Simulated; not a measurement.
# 1T-SnI2 monolayer in a perpendicular field

Aim: how the 1T-SnI2 monolayer screens a field along its normal, and what the field does to its bands. A positive field points along +c.

Calculated with an electronic-structure code; plane-wave DFT, PBE-D3(BJ), built-in PAW (set soft_1); PAW set soft_1.

## 1. Starting point

The cell holds 3 atoms: 2 I and 1 Sn. Its edges and angles: a = 4.590 Å, b = 4.590 Å, c = 34.589 Å, α = 90.0°, β = 90.0°, γ = 120.0°. Vacuum lies along c.

## 2. Relaxation

The starting cell is a guess, so the in-plane lattice and the atoms are relaxed first, with the slab cut off from its images along the normal.

File input.yaml:

```yaml
crystal:
  lattice:
    - [4.59, 0.0, 0.0]
    - [-2.295, 3.9750566034, 0.0]
    - [0.0, 0.0, 34.5888543835]
  atoms:
    - { symbol: I, position: [0.6666666667, 0.3333333333, 0.4741411733] }
    - { symbol: Sn, position: [0.0, 0.0, 0.5] }
    - { symbol: I, position: [0.3333333333, 0.6666666667, 0.5258588267] }
  periodic: [true, true, false]
kpoints:
  mp_grid: { grid: [12, 12, 1] }
hamiltonian:
  xc: pbe
  dispersion: d3bj
  pseudopotentials: { kind: paw, paw: { folder: soft_1 } }
scf:
  occupations: { method: fermi_dirac, width: 0.05 }
  convergence: { dr2_threshold: 1.0e-09 }
relax:
  f_tol: 0.004
  max_steps: 90
  cell: {}
output:
  write_potential: true
  write_density: true
  volumetric_format: npy
```

Started as:

```console
> dft run input.yaml --threads 2 --pin off --max-ram 3072MiB --backend cpu --events-out ev --progress --plain --runs-dir out
```

Numbers of over 12 decimals in the logs are rounded to 6 here.

Output:

```text
Warning: relax.cell: scf.convergence.dr2_threshold = 1e-9 eV is looser than the 2.15862920333e-10 eV advised for a relaxation that steers and ends on the stress (1e-10 eV for each atom of the cell: 3, times the square of relax.cell.stress_2d_tol = 0.05 N/m over 11.8 Å (the atoms' height at the walk's start and 5 Å past either face), 4.241e-2 GPa, over a crystal's default 0.05). What an SCF threshold leaves in a stress goes as its square root, and in the free energy as the threshold itself, and one threshold admits the most on a small cell: [figures from the program's tests cut] Set scf.convergence.dr2_threshold to 2.15862920333e-10 eV or tighter. [rest of the remark cut]
Engine: dft, aarch64-unknown-linux-gnu
Pseudopotentials: kind: paw
Pseudopotential: I, paw, valence charge 17, recommended cutoff 420 eV (normal), soft_1/I.paw
Pseudopotential: Sn, paw, valence charge 14, recommended cutoff 420 eV (normal), soft_1/Sn.paw
Functional definition: PBE
  parameter kappa = 0.804
  parameter beta = 0.066725
  exchange = pbe_x(kappa = kappa, mu = beta*pi^2/3)
  correlation = pbe_c(beta = beta)
Crystal: 3 atoms, lattice volume = 631.091 Å³
Basis set: ecut = 420 eV, 12433 PW (Γ), exchange–correlation on 64×64×480 points (8 copies of the dense FFT grid, shifted against one another)
Bands: 29, of which v1, the nominal top of the filled ones, is band 24 counted from 1 (23 counted from 0)
Symmetry: 12 space group operations
Space group: P-3m1 (ITA 164), of the structure as read, at distance tolerance 8.6e-5 Å
k-points: 19 of 144
Non-local potential: I, projectors of the file, l = 0: 2, l = 1: 2, l = 2: 2, l = 3: 1
Non-local potential: Sn, projectors of the file, l = 0: 2, l = 1: 2, l = 2: 2, l = 3: 1
PAW form: soft (Blöchl's): semilocal exchange-correlation on the pseudo side does not see the compensation charge
PAW one-centre angular grid: I, 590 points (default); XC on 64 Gauss nodes
PAW one-centre angular grid: Sn, 590 points (default); XC on 64 Gauss nodes
Initial density: superposition of atomic densities (neutral atoms: chi_scale 0, normalization atom)
Initial wavefunctions: pseudopotential atomic-orbital guess
Functional: x = pbe(κ = 0.804, μ = 0.219515), c = pbe(β = 0.066725)
iter 1 solved again at ethr=5.91e-4 eV; its pass at ethr=3.10e-3 eV (dr2=2.84e-1 eV) is discarded
SCF iter   1: F=—  HF=-21048.975971 eV  |F-HF|=—  |Δ(HF+E_count)|=         —  Δρ=5.21e-3  dr2=2.95e-1  ethr=5.91e-4  ⟨swp⟩=2.1  Hψ=5234  notcnv=0
preconditioner: auto → Resta (q_TF=auto, 1.776 Å⁻¹)  ε∞=1.4  [insulator: Δε(μ)=1.087 eV  Ē_g=8.947 eV  σ=0.050 eV  W_gap=1.00  n_scr=72 (ndim 8)  ℏωp=5.9 eV  f_vac=0.826  D(μ)=0.00/eV (n_scr^D=0)  ε∞_Penn≈1.4  vacuum switching on, ρ_ref=5.8e-3 e/Å³]
SCF iter   2: F=—  HF=-21048.921838 eV  |F-HF|=—  |Δ(HF+E_count)|=   5.41e-2  Δρ=2.24e-3  dr2=3.17e-2  ethr=5.91e-4  ⟨swp⟩=4.4  Hψ=973  notcnv=0
SCF iter   3: F=—  HF=-21048.925440 eV  |F-HF|=—  |Δ(HF+E_count)|=   3.60e-3  Δρ=7.10e-4  dr2=3.26e-3  ethr=6.60e-5  ⟨swp⟩=2.9  Hψ=925  notcnv=0
SCF iter   4: F=—  HF=-21048.926522 eV  |F-HF|=—  |Δ(HF+E_count)|=   1.08e-3  Δρ=1.34e-4  dr2=1.21e-4  ethr=6.78e-6  ⟨swp⟩=3.5  Hψ=1191  notcnv=0
SCF iter   5: F=—  HF=-21048.926561 eV  |F-HF|=—  |Δ(HF+E_count)|=   3.98e-5  Δρ=5.53e-5  dr2=1.33e-5  ethr=2.52e-7  ⟨swp⟩=3.6  Hψ=1330  notcnv=0
SCF iter   6: F=—  HF=-21048.926560 eV  |F-HF|=—  |Δ(HF+E_count)|=   1.48e-6  Δρ=1.29e-5  dr2=8.51e-7  ethr=2.77e-8  ⟨swp⟩=2.9  Hψ=991  notcnv=0
SCF iter   7: F=—  HF=-21048.926635 eV  |F-HF|=—  |Δ(HF+E_count)|=   7.55e-5  Δρ=2.95e-6  dr2=2.77e-8  ethr=1.77e-9  ⟨swp⟩=3.0  Hψ=1060  notcnv=0
SCF iter   8: F=—  HF=-21048.926635 eV  |F-HF|=—  |Δ(HF+E_count)|=   3.01e-8  Δρ=8.00e-7  dr2=2.76e-9  ethr=5.78e-11  ⟨swp⟩=3.3  Hψ=1220  notcnv=0
SCF iter   9: F=-21048.926635 eV  HF=-21048.926635 eV  |F-HF|=5.38e-10  |Δ(HF+E_count)|=   1.44e-9  Δρ=1.34e-7  dr2=1.43e-10  ethr=2.08e-12  ⟨swp⟩=13.5  Hψ=4314  notcnv=0
SCF 1 converged in 9 iterations: F = -21048.926635 eV  dr2 = 1.43e-10
  greatest PAW one-centre occupation: 0.999 electrons in one spin orbital (limit 2), on the I atom at site 2 (counted from 0), in its partial waves of l = 2
relax step   1: F+E_penalty+E_count = -21048.92663546 eV  Δ(F+E_penalty+E_count) = +0.000e0 eV  max|allowed force component| = 4.185e0 eV/Å  Δτ_max = 0.0000 Å  P = +16.013 N/m  Ω = 631.091 Å³  fix = [c, alpha, beta]  reactions: c +0.000 N/m  (9 SCF iters, accepted)
Crystal: 3 atoms, lattice volume = 645.653 Å³
Basis set: ecut = 420 eV, 12673 PW (Γ), exchange–correlation on 64×64×480 points (8 copies of the dense FFT grid, shifted against one another)
Initial density: handed on by an earlier stage of this run
Initial wavefunctions: those handed on with the density
iter 1 solved again at ethr=8.42e-5 eV; its pass at ethr=3.10e-3 eV (dr2=4.04e-2 eV) is discarded
SCF iter   1: F=—  HF=-21050.644660 eV  |F-HF|=—  |Δ(HF+E_count)|=         —  Δρ=1.68e-3  dr2=4.14e-2  ethr=8.42e-5  ⟨swp⟩=3.3  Hψ=4498  notcnv=0
preconditioner: auto → Resta (q_TF=auto, 1.769 Å⁻¹)  ε∞=1.4  [insulator: Δε(μ)=1.226 eV  Ē_g=9.576 eV  σ=0.050 eV  W_gap=1.00  n_scr=72 (ndim 8)  ℏωp=6.2 eV  f_vac=0.822  D(μ)=0.00/eV (n_scr^D=0)  ε∞_Penn≈1.4  vacuum switching on, ρ_ref=6.7e-3 e/Å³]
SCF iter   2: F=—  HF=-21050.634449 eV  |F-HF|=—  |Δ(HF+E_count)|=   1.02e-2  Δρ=7.04e-4  dr2=2.25e-3  ethr=8.42e-5  ⟨swp⟩=3.6  Hψ=1021  notcnv=0
SCF iter   3: F=—  HF=-21050.634465 eV  |F-HF|=—  |Δ(HF+E_count)|=   1.64e-5  Δρ=3.41e-4  dr2=4.18e-4  ethr=4.68e-6  ⟨swp⟩=4.0  Hψ=1301  notcnv=0
SCF iter   4: F=—  HF=-21050.634666 eV  |F-HF|=—  |Δ(HF+E_count)|=   2.01e-4  Δρ=1.41e-4  dr2=8.83e-5  ethr=8.70e-7  ⟨swp⟩=2.4  Hψ=778  notcnv=0
SCF iter   5: F=—  HF=-21050.634694 eV  |F-HF|=—  |Δ(HF+E_count)|=   2.83e-5  Δρ=2.98e-5  dr2=3.79e-6  ethr=1.84e-7  ⟨swp⟩=3.3  Hψ=1065  notcnv=0
SCF iter   6: F=—  HF=-21050.634767 eV  |F-HF|=—  |Δ(HF+E_count)|=   7.32e-5  Δρ=4.17e-6  dr2=7.61e-8  ethr=7.90e-9  ⟨swp⟩=3.3  Hψ=1100  notcnv=0
SCF iter   7: F=—  HF=-21050.634767 eV  |F-HF|=—  |Δ(HF+E_count)|=   6.88e-8  Δρ=5.34e-7  dr2=2.30e-9  ethr=1.59e-10  ⟨swp⟩=3.7  Hψ=1199  notcnv=0
SCF iter   8: F=-21050.634767 eV  HF=-21050.634767 eV  |F-HF|=2.95e-10  |Δ(HF+E_count)|=   3.20e-9  Δρ=1.59e-7  dr2=1.34e-10  ethr=2.08e-12  ⟨swp⟩=12.3  Hψ=3979  notcnv=0
SCF 2 converged in 8 iterations: F = -21050.634767 eV  dr2 = 1.34e-10
[...]
SCF 3 converged in 7 iterations: F = -21051.649764 eV  dr2 = 6.59e-10
relax step   3: F+E_penalty+E_count = -21051.64976374 eV  Δ(F+E_penalty+E_count) = -1.015e0 eV  max|allowed force component| = 1.854e0 eV/Å  Δτ_max = 0.1949 Å  P = +4.662 N/m  Ω = 653.511 Å³  energy of the carried Pulay correction = -3.539e-4 eV  fix = [c, alpha, beta]  reactions: c +0.000 N/m  (7 SCF iters, accepted)
[... from here on, the SCF cycles and remarks between the steps are left out ...]
relax step   4: F+E_penalty+E_count = -21052.22396179 eV  Δ(F+E_penalty+E_count) = -5.742e-1 eV  max|allowed force component| = 9.990e-1 eV/Å  Δτ_max = 0.1949 Å  P = +1.739 N/m  Ω = 657.350 Å³  energy of the carried Pulay correction = -4.132e-4 eV  fix = [c, alpha, beta]  reactions: c +0.000 N/m  (8 SCF iters, accepted)
relax step   5: F+E_penalty+E_count = -21052.47212494 eV  Δ(F+E_penalty+E_count) = -2.482e-1 eV  max|allowed force component| = 3.212e-1 eV/Å  Δτ_max = 0.1948 Å  P = -0.056 N/m  Ω = 652.585 Å³  energy of the carried Pulay correction = -3.395e-4 eV  fix = [c, alpha, beta]  reactions: c -0.000 N/m  (8 SCF iters, accepted)
relax step   6: F+E_penalty+E_count = -21052.52574023 eV  Δ(F+E_penalty+E_count) = -5.362e-2 eV  max|allowed force component| = 1.444e-2 eV/Å  Δτ_max = 0.1371 Å  P = -0.602 N/m  Ω = 634.186 Å³  energy of the carried Pulay correction = -4.959e-5 eV  fix = [c, alpha, beta]  reactions: c -0.000 N/m  (8 SCF iters, accepted)
relax step   7: F+E_penalty+E_count = -21052.53643580 eV  Δ(F+E_penalty+E_count) = -1.070e-2 eV  max|allowed force component| = 7.102e-2 eV/Å  Δτ_max = 0.0442 Å  P = -0.526 N/m  Ω = 620.246 Å³  energy of the carried Pulay correction = +1.757e-4 eV  fix = [c, alpha, beta]  reactions: c -0.000 N/m  (8 SCF iters, accepted)
relax step   8: F+E_penalty+E_count = -21052.54456594 eV  Δ(F+E_penalty+E_count) = -8.130e-3 eV  max|allowed force component| = 5.375e-2 eV/Å  Δτ_max = 0.0032 Å  P = +0.010 N/m  Ω = 603.928 Å³  energy of the carried Pulay correction = +4.460e-4 eV  fix = [c, alpha, beta]  reactions: c +0.000 N/m  (7 SCF iters, accepted)
relax step   9: F+E_penalty+E_count = -21052.54599214 eV  Δ(F+E_penalty+E_count) = -1.426e-3 eV  max|allowed force component| = 1.022e-3 eV/Å  Δτ_max = 0.0235 Å  P = -0.041 N/m  Ω = 599.778 Å³  energy of the carried Pulay correction = +5.158e-4 eV  fix = [c, alpha, beta]  reactions: c -0.000 N/m  (7 SCF iters, accepted)
relax step  10: F+E_penalty+E_count = -21052.54610537 eV  Δ(F+E_penalty+E_count) = -1.132e-4 eV  max|allowed force component| = 2.547e-4 eV/Å  Δτ_max = 0.0042 Å  P = +0.003 N/m  Ω = 597.489 Å³  energy of the carried Pulay correction = +5.546e-4 eV  fix = [c, alpha, beta]  reactions: c +0.000 N/m  (6 SCF iters, accepted)
Basis set: ecut = 420 eV, 11701 PW (Γ), exchange–correlation on 60×60×480 points (8 copies of the dense FFT grid, shifted against one another)
Initial wavefunctions: pseudopotential atomic-orbital guess (no wavefunctions were taken with the density)
iter 1 solved again at ethr=3.33e-6 eV; its pass at ethr=3.10e-3 eV (dr2=1.60e-3 eV) is discarded
SCF iter   1: F=—  HF=-21052.545641 eV  |F-HF|=—  |Δ(HF+E_count)|=         —  Δρ=1.67e-5  dr2=3.77e-7  ethr=3.33e-6  ⟨swp⟩=4.2  Hψ=5483  notcnv=0
eigensolver tolerance schedule: the retry pair's looser diagonalisation over-reported the residual by 4233.15 of it (diagonalisation noise at an unbounded share of the residual, at the tolerance the schedule requests for it); recorded, not acted on — ethr = c·dr2/N_el stays at c = 1.0e-1
preconditioner: auto → Resta (q_TF=auto, 1.792 Å⁻¹)  ε∞=1.5  [insulator: Δε(μ)=2.113 eV  Ē_g=8.819 eV  σ=0.050 eV  W_gap=1.00  n_scr=72 (ndim 8)  ℏωp=6.4 eV  f_vac=0.778  D(μ)=0.00/eV (n_scr^D=0)  ε∞_Penn≈1.5  vacuum switching on, ρ_ref=5.6e-3 e/Å³]
SCF iter   2: F=—  HF=-21052.545709 eV  |F-HF|=—  |Δ(HF+E_count)|=   6.76e-5  Δρ=7.79e-6  dr2=7.37e-8  ethr=7.86e-10  ⟨swp⟩=5.3  Hψ=1805  notcnv=0
SCF iter   3: F=—  HF=-21052.545709 eV  |F-HF|=—  |Δ(HF+E_count)|=   1.93e-7  Δρ=2.60e-6  dr2=5.32e-8  ethr=1.54e-10  ⟨swp⟩=2.3  Hψ=1019  notcnv=0
SCF iter   4: F=—  HF=-21052.545709 eV  |F-HF|=—  |Δ(HF+E_count)|=   4.80e-9  Δρ=9.50e-7  dr2=2.16e-9  ethr=1.11e-10  ⟨swp⟩=3.6  Hψ=1082  notcnv=0
SCF iter   5: F=-21052.545709 eV  HF=-21052.545709 eV  |F-HF|=6.98e-10  |Δ(HF+E_count)|=   1.83e-9  Δρ=3.53e-7  dr2=3.29e-10  ethr=2.08e-12  ⟨swp⟩=17.2  Hψ=4337  notcnv=0
SCF 11 converged in 5 iterations: F = -21052.545709 eV  dr2 = 3.29e-10
relax step  11: F+E_penalty+E_count = -21052.54570876 eV  Δ(F+E_penalty+E_count) = +3.966e-4 eV  max|allowed force component| = 2.747e-4 eV/Å  Δτ_max = 0.0000 Å  P = +0.000 N/m  Ω = 597.489 Å³  fix = [c, alpha, beta]  reactions: c +0.000 N/m  stress off target by 1.83e-4 N/m on what of the cell is left free  SCF on the basis re-selected at this cell (its energy is not comparable with the rows above)  (5 SCF iters)
basis re-selected at this cell: Δ(F+E_penalty+E_count) = +3.966e-4 eV, ΔP = -0.003 N/m vs the last step (what re-selecting the basis moved, of the pressure what is left beyond the Pulay correction that the steps carried, after the strain that the cell walked since its last selection, with what the two solves' SCF thresholds leave and, on support functions, any second-order correction that the steps lacked; it is no measure of the basis error at this ecutwfc). The dense FFT grid was sized anew with the basis: this SCF ran on 30×30×240 points, the steps before it on 32×32×240, so part of this shift can come from that change (see relax.cell in the input reference). [rest of the remark cut]
SCF converged after 5 iterations
Free energy (F): -21052.545709 eV
Harris-Foulkes:  -21052.545709 eV  (|F-HF|=6.98e-10)
Internal energy: -21052.545709 eV  (E = F + TS)
E sigma→0 (E₀):  -21052.545709 eV
Fermi energy:    -4.720777 eV
--- Per-component energies (eV) ---
  E_band       = -1452.686219
  E_kinetic    = 482.656626
  E_local      = -86899.208106  (includes V_loc(G=0)·N_el)
  E_nonlocal   = 374.929153
  E_hartree    = 42932.534129
  E_xc         = -341.040331
  E_vxc        = -301.006500  (∫ρ·V_xc dr)
  E_paw        = -13933.468673  (= ΣΔE_a)
  E_vpaw       = -975.122397  (= ΣTr[D̂ρ^β])
  E_aug_tail   = -0.004681  (compensation charges beyond the density's cutoff)
  E_ewald      = 36331.707603
  E_disp       = -0.651430  (pairwise vdW)
  E_smearing   = -0.000000  (= −TS)
  E_closure    = -0.000000  (closes the sum)
  Σ components = -21052.545709   (vs F -21052.545709, Δ=0.00e0)
--- Forces (eV/Å), atoms counted from 1 ---
  atom   1  I     -0.00000000    -0.00000000    -0.00027472
  atom   2  Sn     0.00000000    -0.00000000     0.00000000
  atom   3  I      0.00000000     0.00000000     0.00027472
  max |Σ_I F_I| component: 9.25e-18 eV/Å
--- 2D stress c σ (N/m, compression-positive) ---
        0.000183      -0.000000       0.000000
       -0.000000       0.000183      -0.000000
        0.000000      -0.000000       0.000000
  P = ½ c Tr σ = 0.0002 N/m
--- Band table (eV; the first three rows and the last of 19) ---
  k-point 0: bands = [... 20 lower, -7.0435, -6.8643, -6.8643, -6.2129, -3.7461, -2.9107, -2.9107, -0.5725, ... 1 higher]
  k-point 1: bands = [... 20 lower, -7.1616, -7.0431, -6.8338, -6.0085, -3.5203, -2.9555, -2.8410, -0.4488, ... 1 higher]
  k-point 2: bands = [... 20 lower, -7.3835, -7.3417, -6.8390, -5.8587, -3.2847, -2.7244, -2.6745, -0.3328, ... 1 higher]
  k-point 18: bands = [... 20 lower, -8.6299, -7.3423, -7.3423, -6.0775, -2.4756, -2.4756, -1.8214, 0.9826, ... 1 higher]
--- Relaxed structure (10 steps of the walk, 10 accepted, 1 SCFs on fresh bases) ---
  F+E_penalty+E_count = -21052.54570876 eV   max|allowed force component| = 2.747e-4 eV/Å   (the final SCF, on the basis selected at the relaxed cell)
  cell:  # Å, volume = 597.4886 Å³
    - [4.466131, 0, 0]
    - [-2.233065, 3.867783, 0]
    - [0, 0, 34.5888543835]
  atoms:
    - { symbol: I, position: [0.666667, 0.333333, 0.445616] }
    - { symbol: Sn, position: [0, 0, 0.500000] }
    - { symbol: I, position: [0.333333, 0.666667, 0.554384] }
```

Elapsed: 1.9 min, on 2 threads of Arm Neoverse V1, shared host; peak memory 0.86 GiB; 3.7 min of CPU time.

The steps of the relaxation:

```tsv
step	energy less that of the first step (eV)	largest force component (eV/Å)	volume (Å³)
1	0.0000	4.1850	631.09
2	-1.7081	2.8854	645.65
3	-2.7231	1.8544	653.51
4	-3.2973	0.9990	657.35
5	-3.5455	0.3212	652.58
6	-3.5991	0.0144	634.19
7	-3.6098	0.0710	620.25
8	-3.6179	0.0538	603.93
9	-3.6194	0.0010	599.78
10	-3.6195	0.0003	597.49
11*	-3.6191	0.0003	597.49
```

Relaxation steps marked * repeat the geometry before them on a plane-wave basis chosen anew for their cell, so energy and pressure can jump there.

Forces are held to the 12 operations that the run works with; a distortion that breaks them can't arise in this run.

```tsv
cell as run	before	after	change
a (Å)	4.590	4.466	-2.7 %
b (Å)	4.590	4.466	-2.7 %
```

The atoms that moved most (Å, along periodic axes as changes of fractional coordinates times the final cell, across vacuum about the mean position):

```tsv
atom	dx	dy	dz	length
I1	0.000	0.000	-0.987	0.987
I3	0.000	0.000	0.987	0.987
```

The relaxed structure:

```xyz
3
Lattice="4.4661 0.0000 0.0000 -2.2331 3.8678 0.0000 0.0000 0.0000 34.5889" Properties=species:S:1:pos:R:3
I     2.2331    1.2893   15.4134
Sn    0.0000    0.0000   17.2944
I     0.0000    2.5785   19.1755
```

This step gave:

- gap on the k-mesh: 2.113 eV

The lattice constant a goes from 4.590 to 4.466 Å.

(Continued in part 2 of 2.)

[Logs are printed without paths, hosts, clocks, repeated set-up lines and the standing remarks that a program may print on its own settings, such as how far it seeks lower states.]

[Hosts, paths, dates, database ids (printed as entryN), source tags and the programs' standing remarks are cut or masked in the printed files.]

[Maps of the electrostatic potential energy from the program leave out the sawtooth potential of an applied field or a dipole correction, so their vacuum need not be flat; planar profiles and work functions include it.]
